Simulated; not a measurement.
## SrHfO3 (model cell, started as cubic perovskite with Hf in the octahedra): a soft mode frozen in

Which phase does SrHfO3 (model cell, started as cubic perovskite with Hf in the octahedra) fall into along its unstable mode, and how much energy does it gain?

Program: an electronic-structure code. Level of theory: DFT LDA, scalar-relativistic, plane waves, PAW; PAW set soft_1. Results are calculated unless marked as measured.

The structure was built from a prototype and need not be the compound's stable phase.

## 1. The starting structure

Symmetry: Pm-3m, No. 221, cubic system. Conventional cell: a = 4.069 Å, b = 4.069 Å, c = 4.069 Å, α = 90.00°, β = 90.00°, γ = 90.00°. Nearest to Sr lie 12 O at 2.88 Å. Hf has 6 O at 2.03 Å nearest. O has 2 Hf at 2.03 Å and 4 Sr at 2.88 Å nearest. Farther neighbours and most contacts between anions are not listed.

## 2. Response at finite wavevector

The cell comes from relaxations at this level that are not shown. Stability and thermal properties need the whole zone. Linear response on a 4×4×4 q mesh gives force constants as far as a supercell of that size would, and the tensors from the zone-centre run are typed in so that the long-range dipole term is interpolated apart.

The input, input.yaml:

```yaml
crystal:
  lattice:
    - [4.0685590772, 0.0, 0.0]
    - [0.0, 4.0685590772, 0.0]
    - [0.0, 0.0, 4.0685590772]
  atoms:
    - { symbol: Sr, position: [0.0, 0.0, 0.0] }
    - { symbol: Hf, position: [0.5, 0.5, 0.5] }
    - { symbol: O, position: [0.5, 0.5, 0.0] }
    - { symbol: O, position: [0.5, 0.0, 0.5] }
    - { symbol: O, position: [0.0, 0.5, 0.5] }
kpoints:
  mp_grid: { grid: [8, 8, 8] }
hamiltonian:
  xc: lda
  pseudopotentials: { kind: paw, paw: { folder: soft_1 }, xc_functional: pbe }
scf:
  occupations: { method: fixed }
output:
  eigenvalues: true
phonons:
  method: dfpt
  qmesh: [4, 4, 4]
  temperatures: { t_max: 1000, t_step: 50 }
  qpath:
    path:
      - [[0.0, 0.0, 0.0], [0.0, 0.5, 0.0], [0.5, 0.5, 0.0], [0.0, 0.0, 0.0], [0.5, 0.5, 0.5], [0.0, 0.5, 0.0]]
      - [[0.5, 0.5, 0.5], [0.5, 0.5, 0.0]]
    npoints: 10
  non_analytic_term:
    high_frequency_dielectric_tensor: [[4.4835, 0.0, 0.0], [0.0, 4.4835, 0.0], [0.0, 0.0, 4.4835]]
    born_effective_charges:
      - { species: Sr, tensor: [[2.5858, 0.0, 0.0], [0.0, 2.5858, 0.0], [0.0, 0.0, 2.5858]] }
      - { species: Hf, tensor: [[5.8021, 0.0, 0.0], [0.0, 5.8021, 0.0], [0.0, 0.0, 5.8021]] }
      - { species: O, tensor: [[-1.8735, 0.0, 0.0], [0.0, -1.8735, 0.0], [0.0, 0.0, -4.641]] }
      - { species: O, tensor: [[-1.8735, 0.0, 0.0], [0.0, -4.641, 0.0], [0.0, 0.0, -1.8735]] }
      - { species: O, tensor: [[-4.641, 0.0, 0.0], [0.0, -1.8735, 0.0], [0.0, 0.0, -1.8735]] }
    source: "zone-centre run at this cell"
```

The run is started by

```console
dft run input.yaml --threads 8 --pin off --max-ram 16384MiB --backend cpu --events-out ev --progress --plain --runs-dir out
```

Numbers of over 12 decimals in the logs are rounded to 6 here.

The program printed:

```text
Engine: dft, aarch64-unknown-linux-gnu
Pseudopotentials: kind: paw
Pseudopotential: Sr, paw, valence charge 10, recommended cutoff 420 eV (normal), soft_1/Sr.paw
Pseudopotential: Hf, paw, valence charge 26, recommended cutoff 420 eV (normal), soft_1/Hf.paw
Pseudopotential: O, paw, valence charge 6, recommended cutoff 420 eV (normal), soft_1/O.paw
Functional definition: SPW92
  exchange = slater_x
  correlation = pw_c
Crystal: 5 atoms, lattice volume = 67.348 Å³
Basis set: ecut = 420 eV, 1357 PW (Γ), exchange–correlation on 60×60×60 points (8 copies of the dense FFT grid, shifted against one another)
Bands: 33, of which v1, the nominal top of the filled ones, is band 27 counted from 1 (26 counted from 0)
Symmetry: 48 space group operations
k-points: 35 of 512
Non-local potential: Sr, projectors of the file, l = 0: 3, l = 1: 2, l = 2: 2
Non-local potential: Hf, projectors of the file, l = 0: 3, l = 1: 2, l = 2: 2, l = 3: 3
Non-local potential: O, projectors of the file, l = 0: 2, l = 1: 2, l = 2: 1
PAW form: soft (Blöchl's): semilocal exchange-correlation on the pseudo side does not see the compensation charge
PAW frozen core: Sr, regenerated for the run's functional, and the local potential with it (the file was generated under x = pbe(κ = 0.804, μ = 0.219515), c = pbe(β = 0.066725))
PAW frozen core: Hf, regenerated for the run's functional, and the local potential with it (the file was generated under x = pbe(κ = 0.804, μ = 0.219515), c = pbe(β = 0.066725))
PAW frozen core: O, regenerated for the run's functional, and the local potential with it (the file was generated under x = pbe(κ = 0.804, μ = 0.219515), c = pbe(β = 0.066725))
PAW one-centre angular grid: Sr, 110 points (default); XC on 64 Gauss nodes
PAW one-centre angular grid: Hf, 590 points (default); XC on 64 Gauss nodes
PAW one-centre angular grid: O, 110 points (default); XC on 64 Gauss nodes
Initial density: superposition of atomic densities (chi_scale 0.1, normalization cell, long waves kept (reshape's long-wave potential 0.00 eV rms))
Initial wavefunctions: pseudopotential atomic-orbital guess
Functional: x = slater, c = lda
SCF iter   1: F=—  HF=-20598.539665 eV  |F-HF|=—  |Δ(HF+E_count)|=         —  Δρ=9.14e-2  dr2=4.71e0  ethr=3.10e-3  ⟨swp⟩=5.1  Hψ=4337  notcnv=0  defer=106
preconditioner: auto → Resta (q_TF=auto, 2.630 Å⁻¹)  ε∞=4.1  [insulator: Δε(μ)=2.225 eV  Ē_g=18.147 eV  n_scr=18 (ndim 8)  ℏωp=32.0 eV  f_vac=0.000  ε∞_Penn≈4.1]
SCF iter   2: F=—  HF=-20597.411078 eV  |F-HF|=—  |Δ(HF+E_count)|=    1.13e0  Δρ=3.43e-2  dr2=6.86e-1  ethr=3.10e-3  ⟨swp⟩=2.7  Hψ=2581  notcnv=0  defer=104
SCF iter   3: F=—  HF=-20597.215359 eV  |F-HF|=—  |Δ(HF+E_count)|=   1.96e-1  Δρ=1.85e-2  dr2=1.97e-1  ethr=1.27e-3  ⟨swp⟩=2.0  Hψ=1819  notcnv=0  defer=120
SCF iter   4: F=—  HF=-20597.169455 eV  |F-HF|=—  |Δ(HF+E_count)|=   4.59e-2  Δρ=5.68e-3  dr2=1.12e-2  ethr=3.66e-4  ⟨swp⟩=3.1  Hψ=2212  notcnv=0  defer=131
SCF iter   5: F=—  HF=-20597.174250 eV  |F-HF|=—  |Δ(HF+E_count)|=   4.80e-3  Δρ=2.10e-3  dr2=2.60e-3  ethr=2.07e-5  ⟨swp⟩=2.1  Hψ=1987  notcnv=0  defer=132
SCF iter   6: F=—  HF=-20597.173281 eV  |F-HF|=—  |Δ(HF+E_count)|=   9.70e-4  Δρ=3.69e-4  dr2=9.40e-5  ethr=4.81e-6  ⟨swp⟩=2.0  Hψ=2122  notcnv=0  defer=133
SCF iter   7: F=—  HF=-20597.173355 eV  |F-HF|=—  |Δ(HF+E_count)|=   7.46e-5  Δρ=1.34e-4  dr2=1.10e-5  ethr=1.74e-7  ⟨swp⟩=2.0  Hψ=2026  notcnv=0  defer=115
SCF iter   8: F=—  HF=-20597.173364 eV  |F-HF|=—  |Δ(HF+E_count)|=   8.34e-6  Δρ=3.65e-5  dr2=9.19e-7  ethr=2.03e-8  ⟨swp⟩=2.0  Hψ=1828  notcnv=0  defer=92
SCF iter   9: F=—  HF=-20597.173356 eV  |F-HF|=—  |Δ(HF+E_count)|=   7.21e-6  Δρ=6.93e-6  dr2=3.70e-8  ethr=1.70e-9  ⟨swp⟩=2.1  Hψ=1680  notcnv=0  defer=72
SCF iter  10: F=—  HF=-20597.173356 eV  |F-HF|=—  |Δ(HF+E_count)|=   3.38e-9  Δρ=6.98e-7  dr2=2.88e-10  ethr=6.85e-11  ⟨swp⟩=2.1  Hψ=2023  notcnv=0  defer=72
SCF iter  11: F=—  HF=-20597.173356 eV  |F-HF|=—  |Δ(HF+E_count)|=  1.46e-11  Δρ=3.42e-7  dr2=6.31e-11  ethr=1.00e-12  ⟨swp⟩=2.0  Hψ=1981  notcnv=0  defer=72
SCF iter  12: F=-20597.173356 eV  HF=-20597.173356 eV  |F-HF|=1.46e-11  |Δ(HF+E_count)|=  1.46e-11  Δρ=1.05e-7  dr2=6.60e-12  ethr=1.00e-12  ⟨swp⟩=13.4  Hψ=8606  notcnv=0
SCF 1 converged in 12 iterations: F = -20597.173356 eV  dr2 = 6.60e-12
  greatest PAW one-centre occupation: 0.998 electrons in one spin orbital (limit 2), on the Hf atom at site 1 (counted from 0), in its partial waves of l = 3
NSCF: frozen V_eff on 35 k-points
NSCF: frozen V_eff on 125 k-points
DFPT response loops at q = (0, 0, 0) (fractional): preconditioner auto → none (the input reference at scf.mixing.eps_inf says where Resta's filter doesn't serve); β = 0.50; Broyden in place of MSR1
NSCF: frozen V_eff on 400 k-points
DFPT response loops at q = (0, 0, 0.25) (fractional): preconditioner auto → Resta (q_TF=auto, 2.630 Å⁻¹)  ε∞=4.0 (no band partly filled); β = 1.00, the filter's whole step (`scf.mixing.beta` (0.50) is not read by the response loops at its default; to damp them type it under 1.00, their step now; it binds the ground state too); Broyden in place of MSR1
NSCF: frozen V_eff on 250 k-points
DFPT response loops at q = (0, 0, -0.5) (fractional): mixed as the last ones told, above
NSCF: frozen V_eff on 640 k-points
DFPT response loops at q = (0, 0.25, 0.25) (fractional): mixed as the last ones told, above
NSCF: frozen V_eff on 400 k-points
DFPT response loops at q = (0, 0.25, -0.5) (fractional): mixed as the last ones told, above
NSCF: frozen V_eff on 250 k-points
DFPT response loops at q = (0, -0.5, -0.5) (fractional): mixed as the last ones told, above
NSCF: frozen V_eff on 1024 k-points
DFPT response loops at q = (0.25, 0.25, 0.25) (fractional): preconditioner auto → none (the input reference at scf.mixing.eps_inf says where Resta's filter doesn't serve); β = 0.50; Broyden in place of MSR1
NSCF: frozen V_eff on 640 k-points
DFPT response loops at q = (0.25, 0.25, -0.5) (fractional): preconditioner auto → Resta (q_TF=auto, 2.630 Å⁻¹)  ε∞=4.0 (no band partly filled); β = 1.00, the filter's whole step (`scf.mixing.beta` (0.50) is not read by the response loops at its default; to damp them type it under 1.00, their step now; it binds the ground state too); Broyden in place of MSR1
NSCF: frozen V_eff on 400 k-points
DFPT response loops at q = (0.25, -0.5, -0.5) (fractional): mixed as the last ones told, above
NSCF: frozen V_eff on 250 k-points
DFPT response loops at q = (-0.5, -0.5, -0.5) (fractional): preconditioner auto → none (the input reference at scf.mixing.eps_inf says where Resta's filter doesn't serve); β = 0.50; Broyden in place of MSR1
SCF converged after 12 iterations
Free energy (F): -20597.173356 eV
Harris-Foulkes:  -20597.173356 eV  (|F-HF|=1.46e-11)
Internal energy: -20597.173356 eV  (E = F + TS)
E sigma→0 (E₀):  -20597.173356 eV
Fermi energy:    10.490427 eV
--- Per-component energies (eV) ---
  E_band       = -139.595604
  E_kinetic    = 1146.817195
  E_local      = -9450.980066  (includes V_loc(G=0)·N_el)
  E_nonlocal   = 480.030710
  E_hartree    = 4312.921865
  E_xc         = -651.496003
  E_vxc        = -685.144433  (∫ρ·V_xc dr)
  E_paw        = -10508.379013  (= ΣΔE_a)
  E_vpaw       = -256.165073  (= ΣTr[D̂ρ^β])
  E_aug_tail   = 0.002416  (compensation charges beyond the density's cutoff)
  E_ewald      = -5929.132448
  E_core_change = 3.041987  (= ΣΔE_core)
  E_smearing   = -0.000000  (= −TS)
  E_closure    = -0.000000  (closes the sum)
  Σ components = -20597.173356   (vs F -20597.173356, Δ=0.00e0)
--- Band table (eV; the first three rows and the last of 35) ---
  k-point 0: bands = [... 23 lower, 9.4740, 10.3638, 10.3638, 10.3638, 14.1916, 14.1916, 14.1916, 15.2151, ... 2 higher]
  k-point 1: bands = [... 23 lower, 9.3530, 9.8270, 10.3093, 10.3093, 14.2625, 14.6000, 14.6000, 15.5561, ... 2 higher]
  k-point 2: bands = [... 23 lower, 8.9237, 9.0872, 10.2285, 10.2285, 14.4528, 15.5691, 15.5691, 16.1568, ... 2 higher]
  k-point 34: bands = [... 23 lower, 6.8691, 10.4904, 10.4904, 10.4904, 16.7801, 16.7801, 16.7801, 18.9291, ... 2 higher]
--- Phonons (Γ-DFPT): 4 representative perturbations + reference (Σ response iterations 12) ---
  ASR residual: 6.197e-5 → 0.000e0 eV/Å²; symmetrization residual: 1.559e-6 eV/Å²
  ASR residual per site (eV/Å²): 1.02e-5 1.97e-5 6.20e-5 6.20e-5 6.20e-5
  Γ frequencies (cm⁻¹): -68.48 -68.48 -68.48 0.00 0.00 0.00 101.32 101.32 101.32 177.81 177.81 177.81 612.51 612.51 612.51
--- Phonons (arbitrary-q DFPT): 10 irreducible q on the 4×4×4 mesh ---
  q = [0.0000, 0.0000, 0.0000] (star 1, of the zone-centre solve; hermiticity 1.57e-7, symmetrization 2.28e-12): -68.48 -68.48 -68.48 0.00 0.00 0.00 101.32 101.32 101.32 177.81 177.81 177.81 612.51 612.51 612.51
  q = [0.0000, 0.0000, 0.2500] (star 6, 9 solved perturbations in 1560 linear systems a pass and spin channel, the states on 200 of 512 k-point pairs; hermiticity 9.07e-8, symmetrization 1.19e-12): -27.21 -27.21 47.68 47.68 117.25 136.48 144.83 144.83 150.02 199.18 199.18 360.96 609.04 609.04 803.26
  q = [0.0000, 0.0000, -0.5000] (star 3, 9 solved perturbations in 975 linear systems a pass and spin channel, the states on 125 of 512 k-point pairs; hermiticity 1.00e-7, symmetrization 1.68e-12): 47.01 47.01 60.35 60.35 147.74 149.85 149.85 161.42 183.11 239.22 239.22 373.01 605.29 605.29 824.87
  q = [0.0000, 0.2500, 0.2500] (star 12, 9 solved perturbations in 2460 linear systems a pass and spin channel, the states on 320 of 512 k-point pairs; hermiticity 1.04e-7, symmetrization 3.55e-14): -77.50 -7.33 37.71 84.33 89.57 130.42 144.00 188.88 203.38 237.53 249.99 371.80 605.64 652.12 824.26
  q = [0.0000, 0.2500, -0.5000] (star 12, 15 solved perturbations on 200 of 512 k-point pairs; hermiticity 1.25e-7, symmetrization 1.38e-14): -101.74 37.57 55.42 57.44 97.24 136.43 174.02 197.09 240.01 258.07 287.04 381.69 601.97 659.50 844.62
  q = [0.0000, -0.5000, -0.5000] (star 3, 9 solved perturbations in 975 linear systems a pass and spin channel, the states on 125 of 512 k-point pairs; hermiticity 1.09e-7, symmetrization 5.01e-14): -174.05 -33.65 -33.65 65.95 104.63 169.22 169.22 240.90 240.90 302.77 302.77 390.53 598.37 679.32 864.98
  q = [0.2500, 0.2500, 0.2500] (star 8, 4 solved perturbations in 1376 linear systems a pass and spin channel, the states on 512 of 512 k-point pairs; hermiticity 9.00e-8, symmetrization 7.20e-13): -93.62 -57.03 -57.03 64.11 64.11 79.14 183.50 193.50 193.50 298.93 298.93 372.64 648.04 648.04 842.89
  q = [0.2500, 0.2500, -0.5000] (star 12, 9 solved perturbations in 2460 linear systems a pass and spin channel, the states on 320 of 512 k-point pairs; hermiticity 1.69e-7, symmetrization 1.17e-12): -123.68 -82.08 -53.32 59.34 60.32 81.45 186.31 188.08 243.35 315.17 328.71 377.75 643.92 661.35 861.24
  q = [0.2500, -0.5000, -0.5000] (star 6, 9 solved perturbations in 1560 linear systems a pass and spin channel, the states on 200 of 512 k-point pairs; hermiticity 1.11e-7, symmetrization 2.92e-13): -180.52 -108.23 -108.23 68.82 68.82 69.40 181.54 241.22 241.22 344.10 344.10 379.67 646.77 674.51 878.36
  q = [-0.5000, -0.5000, -0.5000] (star 1, 4 solved perturbations in 350 linear systems a pass and spin channel, the states on 125 of 512 k-point pairs; hermiticity 1.51e-7, symmetrization 5.26e-12): -186.91 -186.91 -186.91 70.09 70.09 70.09 236.15 236.15 236.15 368.26 368.26 368.26 669.63 669.63 892.55
  sum rule: each row above includes the acoustic sum rule's correction from the zone centre's row sums; it moved no ω² by more than (1.03 cm⁻¹)²
  mesh force constants: q→R imaginary residual 1.23e-18; ASR residual 6.197e-5 → 0.000e0 eV/Å²; symmetrization residual 4.619e-14 eV/Å²
  interpolated dispersion: 63 rows × 15 modes
  density of states and harmonic sums: on the 16×16×16 q-mesh, interpolated from the force constants of a 4×4×4 supercell (with the dipole–dipole term of supplied tensors)
  largest difference from the sums on the solved wave vectors: F 8.15e-2 eV, S 1.10e-4 and C_V 2.80e-5 eV/K
  zero-point energy: 0.243923 eV/cell   skipped modes (ω ≤ 0): 328, of them read as no rigid motion or as one in doubt: 325 (1.923e0 modes/cell left out, lowest -186.91 cm⁻¹)   left out of the sums: 1.28e-1 of the cell's modes: C_V's classical limit lies that fraction below 3 k_B per atom; for a crystal, a wire or a layer, F and S can be off by more, and a phonons.interpolated_qmesh denser along its periods is the remedy for the sampling
```

Run time: 8.7 min. Hardware: 8 threads of Arm Neoverse V2, shared host; peak memory 2.8 GiB.

In the SCF lines HF is the Harris–Foulkes energy and dr2 the Hartree energy of the density residual, in eV; the loop may stop once dr2 is under the threshold and the program's other checks hold. Hψ counts applications of the Hamiltonian.

Numbers from this step:

```yaml
gap_on_the_k_mesh: 3.701 eV
volume_per_atom: 13.47 Å³
sum_rule_residual_before_enforcement: 6.20e-5 eV/Å²
lowest_frequency_on_the_path: -186.9 cm⁻¹
point_group: m-3m
highest_frequency_on_the_path_or_at_a_solved_wavevector: 892.5 cm⁻¹
highest_optical_mode_at_the_zone_centre_no_lo_to_term: 612.5 cm⁻¹
lowest_optical_zone_centre_mode: -68.48 cm⁻¹
lowest_mode_on_the_q_mesh_acoustic_modes_at_gamma_apart: -186.9 cm⁻¹
```

Frequencies (cm⁻¹) solved at each irreducible wavevector; negative means imaginary. Frequencies by wavevector, by row:

| q in reciprocal lattice units | star | mode 1 | mode 2 | mode 3 | mode 4 | mode 13 | mode 14 | mode 15 |
| --- | --- | --- | --- | --- | --- | --- | --- | --- |
| 0 0 0 | 1 | -68.5 | -68.5 | -68.5 | 0 | 612.5 | 612.5 | 612.5 |
| 0 0 0.25 | 6 | -27.2 | -27.2 | 47.7 | 47.7 | 609 | 609 | 803.3 |
| 0 0 -0.5 | 3 | 47 | 47 | 60.4 | 60.4 | 605.3 | 605.3 | 824.9 |
| 0 0.25 0.25 | 12 | -77.5 | -7.3 | 37.7 | 84.3 | 605.6 | 652.1 | 824.3 |
| 0 0.25 -0.5 | 12 | -101.7 | 37.6 | 55.4 | 57.4 | 602 | 659.5 | 844.6 |
| 0 -0.5 -0.5 | 3 | -174.1 | -33.6 | -33.6 | 66 | 598.4 | 679.3 | 865 |
| 0.25 0.25 0.25 | 8 | -93.6 | -57 | -57 | 64.1 | 648 | 648 | 842.9 |
| 0.25 0.25 -0.5 | 12 | -123.7 | -82.1 | -53.3 | 59.3 | 643.9 | 661.4 | 861.2 |
| 0.25 -0.5 -0.5 | 6 | -180.5 | -108.2 | -108.2 | 68.8 | 646.8 | 674.5 | 878.4 |
| -0.5 -0.5 -0.5 | 1 | -186.9 | -186.9 | -186.9 | 70.1 | 669.6 | 669.6 | 892.5 |

Interpolated from a 4×4×4 q mesh, with the LO-TO term (at Γ the limit along the path; where Γ stands inside the path, tables give the limit on arrival). The phonon branches at the labelled points (cm⁻¹):

| point | branch 1 | branch 2 | branch 3 | branch 4 | branch 12 | branch 13 | branch 14 | branch 15 |
| --- | --- | --- | --- | --- | --- | --- | --- | --- |
| Γ | -68 | -68 | 0 | 0 | 348 | 612 | 612 | 776 |
| halfway | -27 | -27 | 48 | 48 | 361 | 609 | 609 | 803 |
| X | 47 | 47 | 60 | 60 | 373 | 605 | 605 | 825 |
| halfway | -102 | 38 | 55 | 57 | 382 | 602 | 660 | 845 |
| M | -174 | -34 | -34 | 66 | 390 | 598 | 679 | 865 |
| halfway | -78 | -7 | 38 | 84 | 372 | 606 | 652 | 824 |
| Γ | -68 | -68 | 0 | 0 | 348 | 612 | 612 | 776 |
| halfway | -94 | -57 | -57 | 64 | 373 | 648 | 648 | 843 |
| R | -187 | -187 | -187 | 70 | 368 | 670 | 670 | 892 |
| halfway | -124 | -82 | -53 | 59 | 378 | 644 | 661 | 861 |
| X | 47 | 47 | 60 | 60 | 373 | 605 | 605 | 825 |
| jump to R | -187 | -187 | -187 | 70 | 368 | 670 | 670 | 892 |
| halfway | -180 | -108 | -108 | 69 | 380 | 647 | 674 | 878 |
| M | -174 | -34 | -34 | 66 | 390 | 598 | 679 | 865 |

Symmetry leaves 10 wavevectors to solve. The lowest mode among them, the acoustic zeros apart, lies at q = (-0.5, -0.5, -0.5) and is imaginary, 186.9i cm⁻¹, so the energy falls along it.

## 3. The mode frozen in, largest atomic shift 0 Å

The mode followed lies at q = (-0.5, -0.5, -0.5) with frequency 186.9i cm⁻¹ and is 3-fold degenerate, the softest among the wavevectors solved. At small amplitude the distorted cell has space group no. 74 by a symmetry search on the positions. The undistorted cell that holds it gives the zero of energy on the same k mesh.

System of this step: SrHfO3 (model cell, started as cubic perovskite with Hf in the octahedra). Symmetry: Pm-3m, No. 221, cubic system. Conventional cell: a = 4.069 Å, b = 4.069 Å, c = 4.069 Å, α = 90.00°, β = 90.00°, γ = 90.00°. Nearest to Sr lie 12 O at 2.88 Å. Nearest to Hf lie 6 O at 2.03 Å. Nearest to O lie 2 Hf at 2.03 Å and 4 Sr at 2.88 Å. Farther neighbours and most contacts between anions are not listed.

The input, input.yaml:

```yaml
crystal:
  lattice:
    - [4.0685590772, 4.0685590772, 0.0]
    - [4.0685590772, 0.0, 4.0685590772]
    - [4.0685590772, 0.0, -4.0685590772]
  atoms:
    - { symbol: Sr, position: [0.0, 0.0, 0.0] }
    - { symbol: Sr, position: [0.0, 0.5, 0.5] }
    - { symbol: Hf, position: [0.5, 0.25, 0.75] }
    - { symbol: Hf, position: [0.5, 0.75, 0.25] }
    - { symbol: O, position: [0.5, 0.0, 0.0] }
    - { symbol: O, position: [0.5, 0.5, 0.5] }
    - { symbol: O, position: [0.0, 0.5, 0.0] }
    - { symbol: O, position: [0.0, 0.0, 0.5] }
    - { symbol: O, position: [0.5, 0.0, 0.5] }
    - { symbol: O, position: [0.5, 0.5, 0.0] }
kpoints:
  mp_grid: { grid: [6, 6, 6] }
hamiltonian:
  xc: lda
  pseudopotentials: { kind: paw, paw: { folder: soft_1 }, xc_functional: pbe }
scf:
  occupations: { method: gaussian, width: 0.02 }
output:
  forces: true
  stress: true
  eigenvalues: true
```

The program printed:

```text
[...]
Crystal: 10 atoms, lattice volume = 134.695 Å³
Basis set: ecut = 420 eV, 2685 PW (Γ)
Bands: 65, of which v1, the nominal top of the filled ones, is band 54 counted from 1 (53 counted from 0)
Symmetry: 96 space group operations
[...]
k-points: 16 of 216
[...]
k-point 0: bands = [... 50 lower, 10.3638, 10.4904, 10.4904, 10.4904, 14.1915, 14.1915, 14.1915, 15.2151, ... 5 higher]
  k-point 1: bands = [... 50 lower, 10.1244, 10.3167, 10.3167, 10.4141, 14.5527, 14.5698, 14.5698, 15.6714, ... 5 higher]
  k-point 2: bands = [... 50 lower, 9.7161, 9.9510, 9.9510, 10.2132, 15.3065, 15.3065, 15.4961, 16.5582, ... 5 higher]
  k-point 15: bands = [... 50 lower, 9.5338, 9.7885, 9.9933, 10.2125, 15.4113, 16.5868, 16.9101, 17.1362, ... 5 higher]
[key lines of the parts left out:]
SCF converged after 9 iterations
Free energy (F): -41194.346329 eV
Fermi energy:    12.340956 eV
P = ⅓ Tr σ = -0.0018 GPa (-0.018 kbar)
```

Run time: 1.7 s. Hardware: 8 threads; peak memory 0.69 GiB; 11 s of CPU time.

This step gave:

```
pressure                         : -0.001764 GPa
energy from the undistorted cell : 0 meV/atom
```

At this level the gap is 3.70 eV on the k-mesh of the self-consistent run, which can miss the band edges.

[end of part 1 of 3]

[Logs are printed without paths, hosts, clocks, repeated set-up lines and the standing remarks that a program may print on its own settings, such as how far it seeks lower states.]

[Hosts, paths, dates, database ids (printed as entryN), source tags and the programs' standing remarks are cut or masked in the printed files.]
